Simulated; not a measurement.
Computed results, one entry a study.

```cif
data_ga3ge2p3
_symmetry_space_group_name_H-M 'Pmm2'
_symmetry_Int_Tables_number 25
_cell_length_a 3.9466
_cell_length_b 3.9569
_cell_length_c 11.1182
_cell_angle_alpha 90.000
_cell_angle_beta 90.000
_cell_angle_gamma 90.000
_cell_volume 173.62
loop_
_atom_site_label
_atom_site_type_symbol
_atom_site_symmetry_multiplicity
_atom_site_Wyckoff_symbol
_atom_site_fract_x
_atom_site_fract_y
_atom_site_fract_z
_atom_site_occupancy
Ga1 Ga 1 a 0.00000 0.00000 0.00517 1
Ga2 Ga 1 d 0.50000 0.50000 0.25044 1
Ga3 Ga 1 a 0.00000 0.00000 0.49529 1
Ge1 Ge 1 d 0.50000 0.50000 0.74809 1
Ge2 Ge 1 b 0.00000 0.50000 0.87751 1
P1 P 1 c 0.50000 0.00000 0.12961 1
P2 P 1 b 0.00000 0.50000 0.37482 1
P3 P 1 c 0.50000 0.00000 0.61906 1
_calc_subject '(GaP)3(Ge)1 [001] superlattice, started as zinc blende: from the cell to its phonons'
_calc_method 'DFT PBE, scalar-relativistic, plane waves, PAW'
_calc_program 'unnamed code'
_calc_settings_of_one_run 'cutoff 420 eV, 12×12×4 k-mesh, Methfessel-Paxton occupations, smearing width 0.2 eV'
_calc_cost '3 runs, 9.5 min in all on 8 threads of Arm Neoverse V2, shared host (the runs of this entry)'
_calc_notes 'The structure was built from a prototype and need not be the compound’s stable phase. With no gap, or one that is small against the smearing, the frequencies hang on the k mesh and the smearing, most of all near Kohn anomalies. The starting cell was built on a prototype and not taken from a measurement, so the phase need not exist. These are harmonic frequencies at zero temperature: anharmonic shifts, linewidths and thermal expansion are left out.'
_calc_space_group_after_relaxation_within_0p01_a 'Pmm2'
_calc_volume_per_atom '21.7 Å³'
_calc_electronic_character 'no gap on this mesh'
_calc_highest_optical_mode_at_the_zone_centre_no_lo_to_term '356 cm⁻¹'
_calc_lowest_optical_zone_centre_mode '61.0 cm⁻¹'
_calc_imaginary_modes_at_gamma_the_only_wavevector_solved 'none'
```

[Logs are printed without paths, hosts, clocks, repeated set-up lines and the standing remarks that a program may print on its own settings, such as how far it seeks lower states.]

[Hosts, paths, dates, database ids (printed as entryN), source tags and the programs' standing remarks are cut or masked in the printed files.]
